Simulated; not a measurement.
## Moving the knobs of a GW run on GeSO (1T monolayer (Janus))

A base run on GeSO (1T monolayer (Janus)), then changed inputs.

Main program and level: unnamed code; G0W0 on LDA, plane waves, PAW; PAW set soft_1.

In doubt: GW ran without a cut-off Coulomb interaction for the vacuum (step 4), so the values of those runs are not to be relied on.

## Step 1: The starting structure

The cell holds 3 atoms: 1 Ge, 1 O and 1 S. Cell: a = 3.124 Å, b = 3.124 Å, c = 27.900 Å, α = 90.0°, β = 90.0°, γ = 120.0°. Vacuum lies along c.

The structure was relaxed with LDA. The runs that relaxed it are not among those shown. The Coulomb interaction is cut off across the vacuum.

## Step 2: The base run: 3×3×1 mesh, 212 empty bands, screening to 54 eV, PAW set soft_1 files

G0W0 replaces the xc potential by the self-energy, built once from these orbitals. Only a window of levels is corrected, while the sums run over the empty bands that the input names. This step takes PAW set soft_1 files.

input.yaml

```yaml
crystal:
  lattice:
    - [3.1242280959, 0.0, 0.0]
    - [-1.5621140479, 2.7056608982, 0.0]
    - [0.0, 0.0, 27.9]
  atoms:
    - { symbol: Ge, position: [0.0, 0.0, 0.5092491062] }
    - { symbol: O, position: [0.3333333333, 0.6666666667, 0.5417298871] }
    - { symbol: S, position: [0.6666666667, 0.3333333333, 0.4582701129] }
  periodic: [true, true, false]
kpoints:
  mp_grid: { grid: [3, 3, 1] }
hamiltonian:
  xc: lda
  pseudopotentials: { kind: paw, paw: { folder: soft_1 }, xc_functional: pbe }
scf:
  occupations: { method: fixed }
gw:
  n_empty_bands: 212
  ecut_chi: 54.0
  qp_bands: [v2, c2]
  qp_kpoints: band_edges
  screening: { model: contour_deformation }
```

Started as:

```
> dft run input.yaml --threads 4 --pin off --max-ram 17510MiB --backend cpu --events-out ev --progress --plain --runs-dir out
```

Numbers of over 12 decimals in the logs are rounded to 6 here.

Log:

```text
Engine: dft, aarch64-unknown-linux-gnu
Pseudopotentials: kind: paw
Pseudopotential: Ge, paw, valence charge 14, recommended cutoff 420 eV (normal), soft_1/Ge.paw
Pseudopotential: O, paw, valence charge 6, recommended cutoff 420 eV (normal), soft_1/O.paw
Pseudopotential: S, paw, valence charge 6, recommended cutoff 420 eV (normal), soft_1/S.paw
Functional definition: SPW92
  exchange = slater_x
  correlation = pw_c
Crystal: 3 atoms, lattice volume = 235.842 Å³
Basis set: ecut = 420 eV, 4569 PW (Γ)
Bands: 17, of which v1, the nominal top of the filled ones, is band 13 counted from 1 (12 counted from 0)
Symmetry: 6 space group operations
Space group: P3m1 (ITA 156), of the structure as read, at distance tolerance 6.2e-5 Å
k-points: 3 of 9 (time reversal used)
Non-local potential: Ge, projectors of the file, l = 0: 2, l = 1: 2, l = 2: 3, l = 3: 1
Non-local potential: O, projectors of the file, l = 0: 2, l = 1: 2, l = 2: 1
Non-local potential: S, projectors of the file, l = 0: 2, l = 1: 2, l = 2: 1
PAW form: soft (Blöchl's): semilocal exchange-correlation on the pseudo side does not see the compensation charge
PAW frozen core: Ge, regenerated for the run's functional, and the local potential with it (the file was generated under x = pbe(κ = 0.804, μ = 0.219515), c = pbe(β = 0.066725))
PAW frozen core: O, regenerated for the run's functional, and the local potential with it (the file was generated under x = pbe(κ = 0.804, μ = 0.219515), c = pbe(β = 0.066725))
PAW frozen core: S, regenerated for the run's functional, and the local potential with it (the file was generated under x = pbe(κ = 0.804, μ = 0.219515), c = pbe(β = 0.066725))
PAW one-centre angular grid: Ge, 590 points (default); XC on 64 Gauss nodes
PAW one-centre angular grid: O, 110 points (default); XC on 64 Gauss nodes
PAW one-centre angular grid: S, 110 points (default); XC on 64 Gauss nodes
Initial density: superposition of atomic densities (neutral atoms: chi_scale 0, normalization atom)
Initial wavefunctions: pseudopotential atomic-orbital guess
Functional: x = slater, c = lda
SCF iter   1: F=—  HF=-5640.787894 eV  |F-HF|=—  |Δ(HF+E_count)|=         —  Δρ=4.69e-2  dr2=5.29e0  ethr=3.10e-3  ⟨swp⟩=7.7  Hψ=333  notcnv=0  defer=6
preconditioner: auto → none  [insulator: Δε(μ)=1.014 eV  Ē_g=19.106 eV  n_scr=16 (ndim 8)  ℏωp=12.3 eV  f_vac=0.783  ε∞_Penn≈1.4]
SCF iter   2: F=—  HF=-5640.804236 eV  |F-HF|=—  |Δ(HF+E_count)|=   1.63e-2  Δρ=5.19e-2  dr2=1.11e1  ethr=3.10e-3  ⟨swp⟩=6.3  Hψ=196  notcnv=0  defer=6
SCF iter   3: F=—  HF=-5639.638768 eV  |F-HF|=—  |Δ(HF+E_count)|=    1.17e0  Δρ=1.46e-2  dr2=3.07e0  ethr=3.10e-3  ⟨swp⟩=5.7  Hψ=162  notcnv=0  defer=6
[...]
NSCF: frozen V_eff on 3 k-points
G₀W₀ screening: q 1/3
[... further progress lines ...]
NSCF: frozen V_eff on 1 k-points
SCF converged after 12 iterations
Free energy (F): -5639.376569 eV
Harris-Foulkes:  -5639.376569 eV  (|F-HF|=8.42e-9)
Internal energy: -5639.376569 eV  (E = F + TS)
E sigma→0 (E₀):  -5639.376569 eV
Fermi energy:    -5.976384 eV
--- Per-component energies (eV) ---
  E_band       = -528.326454
  E_kinetic    = 370.022833
  E_local      = -45207.828102  (includes V_loc(G=0)·N_el)
  E_nonlocal   = 317.299320
  E_hartree    = 22296.369876
  E_xc         = -229.334464
  E_vxc        = -238.536946  (∫ρ·V_xc dr)
  E_paw        = -2670.052009  (= ΣΔE_a)
  E_vpaw       = -362.028777  (= ΣTr[D̂ρ^β])
  E_aug_tail   = 0.000784  (compensation charges beyond the density's cutoff)
  E_ewald      = 19481.986748
  E_core_change = 2.158446  (= ΣΔE_core)
  E_smearing   = -0.000000  (= −TS)
  E_closure    = 0.000000  (closes the sum)
  Σ components = -5639.376569   (vs F -5639.376569, Δ=0.00e0)
--- Band table (eV) ---
  k-point 0: bands = [... 9 lower, -9.6820, -8.4548, -5.9764, -5.9764, -5.5595, -1.0197 (-1.0204°), -0.7083, 0.0595]
  k-point 1: bands = [... 9 lower, -10.7223, -9.8113, -8.0264, -6.9582, -4.5285, -1.5666, 0.0440, 1.5932]
  k-point 2: bands = [... 9 lower, -11.7816, -11.3515, -8.3826, -7.7483, -3.6986, -0.5635, 0.7480, 1.6342]
  ° read free of the cell's end (the report's vacuum.weakly_bound_levels)
--- G₀W₀: contour deformation, 7 samples at zero and on the imaginary axis and 1 off it, 9 q-points, 212 empty bands' worth ---
  eigenvalues of the whole cell's RPA ε∞ on this k-mesh (on a slab, of 1 + 4πα/V) = 1.1326, 10.1970, 10.1970; static W/v taken at q = 0 is 0.342117
  gw.qp_kpoints: band_edges: 2 of 3 stored k-points solved, in 1 pass; an edge of the gap read off the rows below is read off those points alone
    valence top: of the k-points left out ik 2 came nearest to being solved in a further pass, in band 13 (counted from 1, as in the quasiparticle table): it holds the edge there only if its correction is more favourable than any solved in that band by at least 1.766 eV; those differ by 0.006 eV
    conduction bottom: of the k-points left out ik 2 came nearest to being solved in a further pass, in band 14 (counted from 1, as in the quasiparticle table): it holds the edge there only if its correction is more favourable than any solved in that band by at least 1.861 eV; those differ by 0.125 eV
  `?` marks the rows in doubt; gw_qp.tsv's column doubts and the gw_qp event give each row's grounds
    ik  band        ε_KS         Σx   Σc(E_QP)       V_xc       Z   E_QP_lin       E_QP  E_QP is
     0    12     -5.9764   -19.7156     2.7331   -17.0670  0.5319    -5.8949    -5.8919  root ?
     0    13     -5.9764   -19.7156     2.7331   -17.0670  0.5319    -5.8949    -5.8919  root ?
     0    14     -5.5595   -10.8400    -4.1540   -15.3723  0.5615    -5.0556    -5.1812  root ?
     0    15     -1.0197    -6.2937    -3.8319   -10.4692  0.5988    -0.5900    -0.6761  root ?
     1    12     -8.0264   -22.3304     4.2597   -18.1138  0.5333    -7.9840    -7.9832  root ?
     1    13     -6.9582   -20.3275     3.0847   -17.3334  0.5264    -6.8709    -6.8676  root ?
     1    14     -4.5285   -12.0285    -4.4167   -16.9490  0.5528    -3.7779    -4.0248  root ?
     1    15     -1.5666    -9.0135    -5.0463   -14.5222  0.5609    -0.9195    -1.1042  root ?
```

It took 12 s on 4 threads of Arm Neoverse V1, shared host; peak memory 1.2 GiB.

This step gave:

| Quantity | Value |
| --- | --- |
| bands summed | 225 |
| plane waves in the screening matrix | 195 |
| q-points in the mesh | 9 |
| G0W0 gap on the mesh | 0.7107 eV |
| k of the valence top | 0, 0, 0 |
| k of the conduction bottom | 0, 0, 0 |
| starting gap on the mesh | 0.4168 eV |
| Z at the valence top | 0.5319 |
| Z at the conduction bottom | 0.5615 |
| least direct G0W0 gap on the computed points | 0.7107 eV |

The gap on the mesh goes from 0.42 eV to 0.71 eV, a correction of +0.29 eV. The program marks an edge row as in doubt. Between the two edge states, bare exchange in place of the xc potential would open the gap by 7.18 eV, and correlation takes back 6.89 eV.

## Step 3: Variant: taller cell

The cell differs from the one that the last finished run ended in (c 27.900 → 39.900 Å).

input.yaml, the sections that differ from step 2:

```yaml
crystal:
  lattice:
    - [3.1242280959, 0.0, 0.0]
    - [-1.5621140479, 2.7056608982, 0.0]
    - [0.0, 0.0, 39.9]
  atoms:
    - { symbol: Ge, position: [0.0, 0.0, 0.5064674201] }
    - { symbol: O, position: [0.3333333333, 0.6666666667, 0.5291795451] }
    - { symbol: S, position: [0.6666666667, 0.3333333333, 0.4708204549] }
  periodic: [true, true, false]
gw:
  n_empty_bands: 303
  ecut_chi: 54.0
  qp_bands: [v2, c2]
  qp_kpoints: band_edges
  screening: { model: contour_deformation }
# kpoints, hamiltonian, scf: as in step 2
```

Log:

```text
[...]
Crystal: 3 atoms, lattice volume = 337.279 Å³
Basis set: ecut = 420 eV, 6553 PW (Γ)
Bands: 17, of which v1, the nominal top of the filled ones, is band 13 counted from 1 (12 counted from 0)
[... 1 set-up line left out ...]
[...]
k-points: 3 of 9 (time reversal used)
[...]
SCF iter   1: F=—  HF=-5640.788871 eV  |F-HF|=—  |Δ(HF+E_count)|=         —  Δρ=3.92e-2  dr2=5.28e0  ethr=3.10e-3  ⟨swp⟩=7.3  Hψ=330  notcnv=0  defer=6
[...]
SCF iter  12: F=-5639.376821 eV  HF=-5639.376821 eV  |F-HF|=8.42e-8  |Δ(HF+E_count)|=   2.88e-7  Δρ=5.31e-6  dr2=9.04e-8  ethr=3.85e-10  ⟨swp⟩=15.7  Hψ=374  notcnv=0
SCF 1 converged in 12 iterations: F = -5639.376821 eV  dr2 = 9.04e-8
[...]
NSCF: frozen V_eff on 3 k-points
G₀W₀ screening: q 1/3
[... further progress lines ...]
[...]
SCF converged after 12 iterations
Free energy (F): -5639.376821 eV
[...]
Internal energy: -5639.376821 eV  (E = F + TS)
E sigma→0 (E₀):  -5639.376821 eV
Fermi energy:    -5.976393 eV
[...]
--- Band table (eV) ---
  k-point 0: bands = [... 9 lower, -9.6818, -8.4548, -5.9764, -5.9764, -5.5595, -1.0210 (-1.0210°), -0.7171, -0.3089]
  k-point 1: bands = [... 9 lower, -10.7222, -9.8112, -8.0263, -6.9582, -4.5284, -1.5665, 0.0441, 1.5932]
  k-point 2: bands = [... 9 lower, -11.7815, -11.3514, -8.3824, -7.7483, -3.6985, -0.5635, 0.7481, 1.6343]
  ° read free of the cell's end (the report's vacuum.weakly_bound_levels)
[...]
0    12     -5.9764   -19.7157     2.7327   -17.0670  0.5316    -5.8953    -5.8924  root ?
     0    13     -5.9764   -19.7157     2.7327   -17.0670  0.5316    -5.8953    -5.8924  root ?
     0    14     -5.5595   -10.8402    -4.1551   -15.3724  0.5612    -5.0579    -5.1824  root ?
     0    15     -1.0210    -6.2116    -3.7897   -10.3398  0.6007    -0.5999    -0.6824  root
     1    12     -8.0263   -22.3304     4.2591   -18.1139  0.5330    -7.9845    -7.9837  root ?
     1    13     -6.9582   -20.3276     3.0838   -17.3335  0.5261    -6.8717    -6.8685  root ?
     1    14     -4.5284   -12.0285    -4.4177   -16.9489  0.5525    -3.7799    -4.0257  root ?
     1    15     -1.5665    -9.0137    -5.0475   -14.5225  0.5607    -0.9215    -1.1052  root ?
```

Wall time 29 s (4 threads); peak memory 2 GiB; 1.8 min of CPU time.

The G0W0 gap on the mesh is 0.710 eV.

Against the base:

| setting | base | variant |
| --- | --- | --- |
| empty bands | 212 | 303 |
| cell height (Å) | 27.9 | 39.9 |

| quantity | variant | base |
| --- | --- | --- |
| starting gap on the mesh | 0.417 | 0.417 |
| G0W0 gap on the mesh | 0.710 | 0.711 |
| least direct G0W0 gap on the computed points | 0.710 | 0.711 |
| Z at the valence top | 0.532 | 0.532 |
| Z at the conduction bottom | 0.561 | 0.561 |

## Step 4: Variant: repeated sheets, Coulomb interaction not cut

The cell differs from the one that the last finished run ended in (c 39.900 → 26.400 Å).

input.yaml, the sections that differ from step 3:

```yaml
crystal:
  lattice:
    - [3.1242280959, 0.0, 0.0]
    - [-1.5621140479, 2.7056608982, 0.0]
    - [0.0, 0.0, 26.4]
  atoms:
    - { symbol: Ge, position: [0.0, 0.0, 0.5097746236] }
    - { symbol: O, position: [0.3333333333, 0.6666666667, 0.5441009034] }
    - { symbol: S, position: [0.6666666667, 0.3333333333, 0.4558990966] }
  periodic: [true, true, true]
gw:
  n_empty_bands: 201
  ecut_chi: 54.0
  qp_bands: [v2, c2]
  qp_kpoints: band_edges
  screening: { model: contour_deformation }
# kpoints, hamiltonian, scf: as in step 3
```

Log:

```text
[...]
Crystal: 3 atoms, lattice volume = 223.162 Å³
Basis set: ecut = 420 eV, 4325 PW (Γ)
Bands: 17, of which v1, the nominal top of the filled ones, is band 13 counted from 1 (12 counted from 0)
[... 1 set-up line left out ...]
[...]
k-points: 3 of 9 (time reversal used)
[...]
SCF iter   1: F=—  HF=-5640.792229 eV  |F-HF|=—  |Δ(HF+E_count)|=         —  Δρ=4.82e-2  dr2=5.21e0  ethr=3.10e-3  ⟨swp⟩=5.7  Hψ=267  notcnv=0  defer=6
[...]
SCF iter  11: F=-5639.377594 eV  HF=-5639.377594 eV  |F-HF|=1.46e-8  |Δ(HF+E_count)|=   1.70e-7  Δρ=2.48e-6  dr2=1.50e-8  ethr=3.85e-10  ⟨swp⟩=11.0  Hψ=264  notcnv=0
SCF 1 converged in 11 iterations: F = -5639.377594 eV  dr2 = 1.50e-8
[...]
G₀W₀ screening: q 1/3
[... further progress lines ...]
[...]
SCF converged after 11 iterations
Free energy (F): -5639.377594 eV
[...]
Internal energy: -5639.377594 eV  (E = F + TS)
E sigma→0 (E₀):  -5639.377594 eV
Fermi energy:    -3.173158 eV
[...]
--- Band table (eV) ---
  k-point 0: bands = [... 9 lower, -6.8867, -5.6597, -3.1732, -3.1732, -2.7599, 1.8126, 2.1540, 2.7491]
  k-point 1: bands = [... 9 lower, -7.9261, -7.0117, -5.2273, -4.1559, -1.7280, 1.2342, 2.8606, 4.3948]
  k-point 2: bands = [... 9 lower, -8.9820, -8.5521, -5.5856, -4.9451, -0.8971, 2.2414, 3.5464, 4.4384]
[...]
bands read: the sum over 214 bands ends inside a degenerate multiplet in 1 slot, whose members it reads at an even weight; the widest, k=0: bands 214 to 215 (counted from 1) at 1/2 each
[...]
0    12     -3.1732   -19.7470     2.7824   -17.0668  0.5395    -3.0748    -3.0709  root ?
     0    13     -3.1732   -19.7470     2.7824   -17.0668  0.5395    -3.0748    -3.0709  root ?
     0    14     -2.7599   -10.7662    -4.2115   -15.3756  0.5700    -2.2174    -2.3620  root ?
     0    15      1.8126    -7.3638    -4.3365   -12.0946  0.5926     2.3442     2.2069  root ?
     1    12     -5.2273   -22.3861     4.3177   -18.1045  0.5412    -5.1918    -5.1912  root ?
     1    13     -4.1559   -20.3673     3.1377   -17.3313  0.5339    -4.0579    -4.0542  root ?
     1    14     -1.7280   -11.9893    -4.4404   -16.9506  0.5612    -0.9524    -1.2072  root ?
     1    15      1.2342    -8.9868    -5.0666   -14.5318  0.5700     1.9012     1.7125  root ?
```

Elapsed: 9.6 s, on 4 threads; peak memory 1.1 GiB; 34 s of CPU time.

Against the base:

| setting | base | variant |
| --- | --- | --- |
| empty bands | 212 | 201 |
| cell height (Å) | 27.9 | 26.4 |
| Coulomb cut-off | across the vacuum | none |

| quantity | variant | base |
| --- | --- | --- |
| starting gap on the mesh | 0.413 | 0.417 |
| G0W0 gap on the mesh | 0.709 | 0.711 |
| least direct G0W0 gap on the computed points | 0.709 | 0.711 |
| Z at the valence top | 0.540 | 0.532 |
| Z at the conduction bottom | 0.570 | 0.561 |

## Step 5: Summary of results

- base: 0.71 eV, 12 s
- taller cell: 0.71 eV, 29 s
- repeated sheets, Coulomb interaction not cut: 0.71 eV, 9.6 s

**Reading.** Taller cell: the gap moves by −0.001 eV and the time by a factor of 2.5. The variant differs from the base in empty bands and cell height together, so the change can't be laid to one of them. Repeated sheets, Coulomb interaction not cut: the gap moves by −0.002 eV; such settings are too crude to quote. The variant differs from the base in empty bands, cell height and Coulomb cut-off together, so the change can't be laid to one of them. All runs here use a coarse mesh and modest cutoffs; they test settings and are not final values. Mesh or cutoff lie under what a gap needs, so these runs test behaviour and cost; their gaps are not to be quoted. The mesh in the plane is coarse for a sheet; gap and any exciton binding can still move on denser ones. The many-body steps are scalar-relativistic: spin-orbit coupling is not in them. The program marks a band-edge row as in doubt, so the gap is less sure than its digits.

[Paths, hosts, dates, memory and timing lines, banners, echoed tables and standing remarks are left out of the program output.]

[Logs are printed without paths, hosts, clocks, repeated set-up lines and the standing remarks that a program may print on its own settings, such as how far it seeks lower states.]

[Runs of the session that timed out or met a known fault of the program may be left out.]

[Cells called generated may have been cut or substituted from an entry of the Crystallography Open Database or the Materials Project.]

[Hosts, paths, dates, database ids (printed as entryN), source tags and the programs' standing remarks are cut or masked in the printed files.]
